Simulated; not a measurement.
# Scatterers in a linear Tl chain, part 2 of 7

Wanted: T(E), conductance and thermopower of the chain with each of a few defects.

DFT PBE, plane waves, PAW; relaxation of a chain's period (the session's first sound run).

So far. Step 2 (Relaxation of atoms and period): The cell's length comes to 3.027 Å with no moment. That is +12 % against the start, more than a small adjustment.

**3. The wire at its relaxed period**

This step: DFT PBE, plane waves, PAW; channels and complex bands of a perfect chain.

At the relaxed period the Bloch states of the perfect chain are found at each energy: those that move forward count the open channels, and those that decay describe how a disturbance dies away inside the wire itself. An energy step of 0.035 eV is under the 0.039 eV that the program asks for its thermal average at 300 K.

The input, input.yaml:

```yaml
crystal:
  lattice:
    - [7.5, 0.0, 0.0]
    - [0.0, 7.5, 0.0]
    - [0.0, 0.0, 3.0269014325]
  atoms:
    - { symbol: Tl, position: [0.5, 0.5, 0.0] }
kpoints:
  mp_grid: { grid: [1, 1, 27] }
scf:
  occupations: { method: fermi_dirac, width: 0.05 }
hamiltonian:
  xc: pbe
output:
  transmission:
    e_range: [-2, 2]
    de: 0.035
    kmesh: [1, 1]
    reduced_basis: true
    leads: [[0, 0]]
```

Started as:

```bash
$ dft run input.yaml --threads 4 --pin off --max-ram 8192MiB --backend cpu --events-out ev --progress --plain --runs-dir out
```

Numbers of over 12 decimals in the logs are rounded to 6 here.

Output:

```text
[...]
Crystal: 1 atoms, lattice volume = 170.263 Å³
Basis set: ecut = 420 eV, 3339 PW (Γ)
Bands: 11, of which v1, the nominal top of the filled ones, is band 7 counted from 1 (6 counted from 0)
Symmetry: 16 space group operations
[...]
k-points: 14 of 27
[...]
SCF iter   1: F=—  HF=-11443.101341 eV  |F-HF|=—  |Δ(HF+E_count)|=         —  Δρ=9.36e-4  dr2=4.58e-3  ethr=1.77e-3  ⟨swp⟩=5.3  Hψ=923  notcnv=0
[...]
SCF iter   6: F=-11443.103548 eV  HF=-11443.103548 eV  |F-HF|=8.92e-8  |Δ(HF+E_count)|=   1.08e-6  Δρ=3.95e-6  dr2=2.67e-8  ethr=7.69e-10  ⟨swp⟩=5.1  Hψ=632  notcnv=0
SCF 1 converged in 6 iterations: F = -11443.103548 eV  dr2 = 2.67e-8
[...]
transmission: 4 of 24 steps passed
transmission: 8 of 24 steps passed
[...]
transmission: 24 of 24 steps passed
SCF converged after 6 iterations
Free energy (F): -11443.103548 eV
[...]
Internal energy: -11443.077874 eV  (E = F + TS)
E sigma→0 (E₀):  -11443.090711 eV
Entropy (-TS):   -0.025675 eV (-25.675 meV/atom)
Fermi energy:    -0.713070 eV
[...]
--- Band table (eV; the first three rows and the last of 14) ---
  k-point 0: bands = [... 3 lower, -12.4175, -12.4175, -8.2912, -0.8604, -0.8604, 1.3412, 2.8254, 4.6409]
  k-point 1: bands = [... 3 lower, -12.4251, -12.4251, -8.2709, -0.8323, -0.8323, 1.3630, 2.8473, 4.6619]
  k-point 2: bands = [... 3 lower, -12.4474, -12.4474, -8.2093, -0.7486, -0.7486, 1.4284, 2.9129, 4.7247]
  k-point 13: bands = [... 3 lower, -12.6822, -12.1753, -4.6467, -1.8706, 2.4669, 2.4669, 5.1137, 5.6253]
--- Transmission ---
  basis      : 497 plane waves across, 4 finite elements along
  points     : 1, standing for a mesh of 1 x 1
  filling    : by the input's occupations and mesh, since the crystals that have channels conduct as metals do. If one of these is a semiconductor, that mesh has misplaced its level
  energies   : 115 from -2.000000 to 1.990000 eV about the Fermi level, 0.035000 eV apart; the leads are filled to 0.000000 eV, and channels, transmission and decay are at -0.005000 eV
  crystal 0  : Tl1, at the sites [0, 0], period 3.0269 Å: whole cells are its period
    offset         : up to 0.0000 Å between an atom of the period and one for which it stands
    filled         : 13.8 meV over the level at which it is neutral
    channels       : 3.000000e0 a spin
    conductance    : 4.1231e14 S/m² at 300 K; may be off by some 0.0 % by where its bands' edges are placed, 0.2 % from the distance to neutral
```

Wall time 12 s (4 threads of Intel Xeon Platinum 8259CL at 2.50GHz (Skylake/Cascade Lake), shared host); peak memory 0.49 GiB; 41 s of CPU time.

The column dr2 measures how far the density is from self-consistency, as an energy; F and HF (Harris–Foulkes) agree once it is small.

Numbers from this step:

| Property | Result |
| --- | --- |
| energy at zero smearing | -11443.0907 eV |
| channels at the energy nearest the Fermi level, one spin | 3 |
| conductance of the lead as this run defines it | 2.993 G₀ |
| band gap | 0 eV |

Table of open channels of the lead, one spin by energy, zero at the Fermi level:

```
energy (eV)  open channels of the lead, one spin
      -2.00                                    0
      -1.90                                    0
      -1.79                                    0
      -1.69                                    0
      -1.58                                    0
      -1.48                                    0
      -1.37                                    0
      -1.23                                    0
      -1.12                                    1
      -1.02                                    1
      -0.92                                    1
      -0.81                                    1
      -0.70                                    1
      -0.60                                    1
      -0.49                                    1
      -0.39                                    1
      -0.28                                    1
      -0.18                                    1
      -0.07                                    3
      -0.01                                    3
       0.07                                    3
       0.17                                    3
       0.28                                    3
       0.38                                    3
       0.48                                    3
       0.59                                    3
       0.69                                    3
       0.80                                    3
       0.91                                    3
       1.01                                    3
       1.11                                    3
       1.22                                    3
       1.36                                    3
       1.47                                    3
       1.57                                    3
       1.68                                    3
       1.78                                    3
       1.89                                    3
       1.99                                    3
```

The slowest values at each energy, most degenerate partners merged, listed up to 1.5 1/Å. Im kz of the slowest decaying states against energy, zero at the Fermi level:

```
energy (eV)  decay 1 (Å⁻¹)  decay 2 (Å⁻¹)  decay 3 (Å⁻¹)  decay 4 (Å⁻¹)
     -2.000          0.113          0.592           1.05           1.23
     -1.790          0.101          0.561           1.02           1.20
     -1.615         0.0869          0.533           1.00           1.18
     -1.405         0.0613          0.496          0.972           1.16
     -1.195          0.456          0.942           1.13           1.23
     -0.985           0.41          0.910           1.11           1.21
     -0.810          0.366          0.884           1.09           1.20
     -0.600          0.305          0.850           1.06           1.18
     -0.390          0.224          0.816           1.03           1.16
     -0.215          0.119          0.786           1.01           1.15
     -0.005          0.749          0.980           1.13           1.23
      0.205          0.709          0.951           1.11           1.21
      0.415          0.668          0.920           1.08           1.18
      0.590          0.631          0.894           1.07           1.16
      0.800          0.584          0.861           1.04           1.14
      1.010          0.532          0.828           1.02           1.11
      1.185          0.486          0.798           1.00           1.09
      1.395          0.423          0.762          0.979           1.06
      1.605          0.349          0.724          0.955           1.03
      1.815          0.255          0.683          0.929           1.00
```

By hand: the program gives 4.1231 × 10^14 S/m² over the cell's cross-section of 56.25 Å² = 5.625 × 10^-19 m², so one cell conducts 2.319 × 10^-4 S. Divided by G0 = 2e²/h = 7.748 × 10^-5 S this is 2.99 G0, a resistance of 4.31 kΩ.

At the computed energy nearest the Fermi level there are 3 channels a spin, and the thermal average gives 2.99 G₀.

**4. Relaxing the junction, 14 atoms, spin none, defect HH set into the chain**

This step: DFT PBE, plane waves, PAW; relaxation of a junction in a chain, ends held.

System of this step: linear Tl chain, HH set into the chain. The cell holds 14 atoms: 12 Tl and 2 H. Cell: a = 7.500 Å, b = 7.500 Å, c = 37.820 Å, α = 90.0°, β = 90.0°, γ = 90.0°. Regions: held atoms, 7 atoms (7 Tl); free atoms, 7 atoms (5 Tl and 2 H). Vacuum lies along a and b. The structure's axis is c.

7 atoms at the defect are free to relax, while 7 stay where the perfect chain has them, so that the ends still repeat as a lead.

The input, input.yaml:

```yaml
crystal:
  lattice:
    - [7.5, 0.0, 0.0]
    - [0.0, 7.5, 0.0]
    - [0.0, 0.0, 37.81981719]
  atoms:
    - { symbol: Tl, position: [0.5, 0.5, 0.0] }
    - { symbol: Tl, position: [0.5, 0.5, 0.080034798] }
    - { symbol: Tl, position: [0.5, 0.5, 0.160069596] }
    - { symbol: Tl, position: [0.5, 0.5, 0.240104394] }
    - { symbol: Tl, position: [0.5, 0.5, 0.320139192] }
    - { symbol: Tl, position: [0.5, 0.5, 0.40017399] }
    - { symbol: Tl, position: [0.5, 0.5, 0.480208789] }
    - { symbol: Tl, position: [0.5, 0.5, 0.59982601] }
    - { symbol: Tl, position: [0.5, 0.5, 0.679860808] }
    - { symbol: Tl, position: [0.5, 0.5, 0.759895606] }
    - { symbol: Tl, position: [0.5, 0.5, 0.839930404] }
    - { symbol: Tl, position: [0.5, 0.5, 0.919965202] }
    - { symbol: H, position: [0.5, 0.5, 0.524418415] }
    - { symbol: H, position: [0.5, 0.5, 0.546893405] }
kpoints:
  mp_grid: { grid: [1, 1, 2] }
scf:
  occupations: { method: fermi_dirac, width: 0.05 }
hamiltonian:
  xc: pbe
relax:
  constraints: [{ sites: [0, 1, 2, 3, 9, 10, 11] }]
  f_tol: 0.03
  max_steps: 40
```

Output:

```text
[...]
Crystal: 14 atoms, lattice volume = 2127.365 Å³
Basis set: ecut = 420 eV, 41647 PW (Γ), exchange–correlation on 108×108×512 points (8 copies of the dense FFT grid, shifted against one another)
Bands: 95, of which v1, the nominal top of the filled ones, is band 79 counted from 1 (78 counted from 0)
Symmetry: 8 space group operations
[...]
k-points: 2
[...]
SCF iter   1: F=—  HF=-137347.356548 eV  |F-HF|=—  |Δ(HF+E_count)|=         —  Δρ=3.05e-3  dr2=7.65e0  ethr=1.77e-3  ⟨swp⟩=5.0  Hψ=747  notcnv=0
[...]
SCF iter  10: F=-137347.048084 eV  HF=-137347.048089 eV  |F-HF|=4.47e-6  |Δ(HF+E_count)|=   1.34e-6  Δρ=8.77e-6  dr2=7.37e-6  ethr=1.42e-8  ⟨swp⟩=4.5  Hψ=684  notcnv=0
SCF 1 converged in 10 iterations: F = -137347.048084 eV  dr2 = 7.37e-6
[...]
relax step   1: F+E_penalty+E_count = -137347.04808439 eV  Δ(F+E_penalty+E_count) = +0.000e0 eV  max|allowed force component| = 3.798e0 eV/Å  Δτ_max = 0.0000 Å  (10 SCF iters, dr2 threshold 2.25e-5 eV, accepted)
[...]
SCF iter   8: F=-137347.666710 eV  HF=-137347.666747 eV  |F-HF|=3.75e-5  |Δ(HF+E_count)|=   8.87e-6  Δρ=2.00e-5  dr2=5.31e-5  ethr=6.33e-8  ⟨swp⟩=2.5  Hψ=586  notcnv=0
SCF 2 converged in 8 iterations: F = -137347.666710 eV  dr2 = 5.31e-5
relax step   2: F+E_penalty+E_count = -137347.66670971 eV  Δ(F+E_penalty+E_count) = -6.186e-1 eV  max|allowed force component| = 1.230e0 eV/Å  Δτ_max = 0.1948 Å  (8 SCF iters, dr2 threshold 1.00e-4 eV, accepted)
[...]
SCF iter   9: F=-137347.936512 eV  HF=-137347.936526 eV  |F-HF|=1.37e-5  |Δ(HF+E_count)|=   7.30e-6  Δρ=1.20e-5  dr2=1.90e-5  ethr=5.99e-8  ⟨swp⟩=3.0  Hψ=586  notcnv=0
SCF 3 converged in 9 iterations: F = -137347.936512 eV  dr2 = 1.90e-5
relax step   3: F+E_penalty+E_count = -137347.93651232 eV  Δ(F+E_penalty+E_count) = -2.698e-1 eV  max|allowed force component| = 9.577e-1 eV/Å  Δτ_max = 0.1958 Å  (9 SCF iters, dr2 threshold 9.46e-5 eV, accepted)
[...]
relax step   4: F+E_penalty+E_count = -137347.99275399 eV  Δ(F+E_penalty+E_count) = -5.624e-2 eV  max|allowed force component| = 1.463e0 eV/Å  Δτ_max = 0.1657 Å  (7 SCF iters, dr2 threshold 9.62e-5 eV, accepted)
[...]
relax step   5: F+E_penalty+E_count = -137348.02539455 eV  Δ(F+E_penalty+E_count) = -3.264e-2 eV  max|allowed force component| = 8.171e-2 eV/Å  Δτ_max = 0.0670 Å  (5 SCF iters, dr2 threshold 1.00e-4 eV, accepted)
[...]
relax step   6: F+E_penalty+E_count = -137348.02567123 eV  Δ(F+E_penalty+E_count) = -2.767e-4 eV  max|allowed force component| = 5.589e-2 eV/Å  Δτ_max = 0.0188 Å  (9 SCF iters, accepted)
SCF iter   1: F=—  HF=-137348.026400 eV  |F-HF|=—  |Δ(HF+E_count)|=         —  Δρ=1.53e-4  dr2=1.16e-2  ethr=6.71e-5  ⟨swp⟩=2.0  Hψ=304  notcnv=0  defer=1
[...]
SCF iter   8: F=-137348.025914 eV  HF=-137348.025914 eV  |F-HF|=7.39e-8  |Δ(HF+E_count)|=   7.92e-9  Δρ=7.78e-7  dr2=8.18e-8  ethr=6.33e-11  ⟨swp⟩=4.0  Hψ=559  notcnv=0
SCF 7 converged in 8 iterations: F = -137348.025914 eV  dr2 = 8.18e-8
relax step   7: F+E_penalty+E_count = -137348.02591396 eV  Δ(F+E_penalty+E_count) = -2.427e-4 eV  max|allowed force component| = 3.735e-3 eV/Å  Δτ_max = 0.0062 Å  (8 SCF iters, accepted)
SCF converged after 8 iterations
Free energy (F): -137348.025914 eV
[...]
Internal energy: -137347.738135 eV  (E = F + TS)
E sigma→0 (E₀):  -137347.882025 eV
Entropy (-TS):   -0.287779 eV (-20.556 meV/atom)
Fermi energy:    -0.804964 eV
[...]
--- Forces (eV/Å), atoms counted from 1 ---
  atom   1  Tl    -0.00000000     0.00000000    -0.02314948
  atom   2  Tl     0.00000000     0.00000000     0.00159637
  atom   3  Tl     0.00000000     0.00000000     0.14743126
  atom   4  Tl     0.00000000     0.00000000    -0.53943486
  atom   5  Tl    -0.00000000     0.00000000    -0.00373520
  atom   6  Tl    -0.00000000     0.00000000     0.00126440
  atom   7  Tl    -0.00000000     0.00000000    -0.00009894
  atom   8  Tl    -0.00000000     0.00000000    -0.00023812
  atom   9  Tl    -0.00000000     0.00000000     0.00033779
  atom  10  Tl    -0.00000000     0.00000000     0.64123236
  atom  11  Tl    -0.00000000     0.00000000    -0.17876638
  atom  12  Tl    -0.00000000     0.00000000    -0.04747072
  atom  13  H      0.00000000     0.00000000     0.00142641
  atom  14  H     -0.00000000     0.00000000    -0.00042136
  max |Σ_I F_I| component: 2.65e-5 eV/Å
--- Relaxed structure (7 steps of the walk, 7 accepted, 0 SCFs on fresh bases) ---
  F+E_penalty+E_count = -137348.02591396 eV   max|allowed force component| = 3.735e-3 eV/Å
  atoms:
    - { symbol: Tl, position: [0.5, 0.5, 0.0] }
    - { symbol: Tl, position: [0.5, 0.5, 0.080034798] }
    - { symbol: Tl, position: [0.5, 0.5, 0.160069596] }
    - { symbol: Tl, position: [0.5, 0.5, 0.240104] }
    - { symbol: Tl, position: [0.5, 0.5, 0.314781] }
    - { symbol: Tl, position: [0.5, 0.5, 0.388730] }
    - { symbol: Tl, position: [0.5, 0.5, 0.465022] }
    - { symbol: Tl, position: [0.5, 0.5, 0.609149] }
    - { symbol: Tl, position: [0.5, 0.5, 0.685405] }
    - { symbol: Tl, position: [0.5, 0.5, 0.759896] }
    - { symbol: Tl, position: [0.5, 0.5, 0.839930404] }
    - { symbol: Tl, position: [0.5, 0.5, 0.919965] }
    - { symbol: H, position: [0.5, 0.5, 0.526888] }
    - { symbol: H, position: [0.5, 0.5, 0.547340] }
```

It took 54 s on 4 threads; peak memory 2.4 GiB.

The steps of the relaxation:

```
step  energy less that of the first step (eV)  largest force component (eV/Å)
   1                                   0.0000                          3.7982
   2                                  -0.6186                          1.2302
   3                                  -0.8884                          0.9577
   4                                  -0.9447                          1.4628
   5                                  -0.9773                          0.0817
   6                                  -0.9776                          0.0559
   7                                  -0.9778                          0.0037
```

Forces are held to the 8 operations that the run works with; a distortion that breaks them can't arise in this run.

The atoms that moved most (Å):

```
atom     dx     dy      dz  length
 Tl7  0.000  0.000  -0.574   0.574
 Tl6  0.000  0.000  -0.433   0.433
 Tl8  0.000  0.000   0.353   0.353
 Tl9  0.000  0.000   0.210   0.210
 Tl5  0.000  0.000  -0.203   0.203
 H13  0.000  0.000   0.093   0.093
 H14  0.000  0.000   0.017   0.017
```

Numbers from this step:

```yaml
energy_at_zero_smearing: -137347.8820 eV
```

The largest force component on a free atom ends at 0.004 eV/Å, under the limit of 0.03. The first H ends nearest to H at 0.77 Å. 1 atom of the wire itself, hydrogen apart, moved by over 0.45 Å, up to 0.57 Å.

[end of part 2 of 7]

[Logs are printed without paths, hosts, clocks, repeated set-up lines and the standing remarks that a program may print on its own settings, such as how far it seeks lower states.]

[Hosts, paths, dates, database ids (printed as entryN), source tags and the programs' standing remarks are cut or masked in the printed files.]
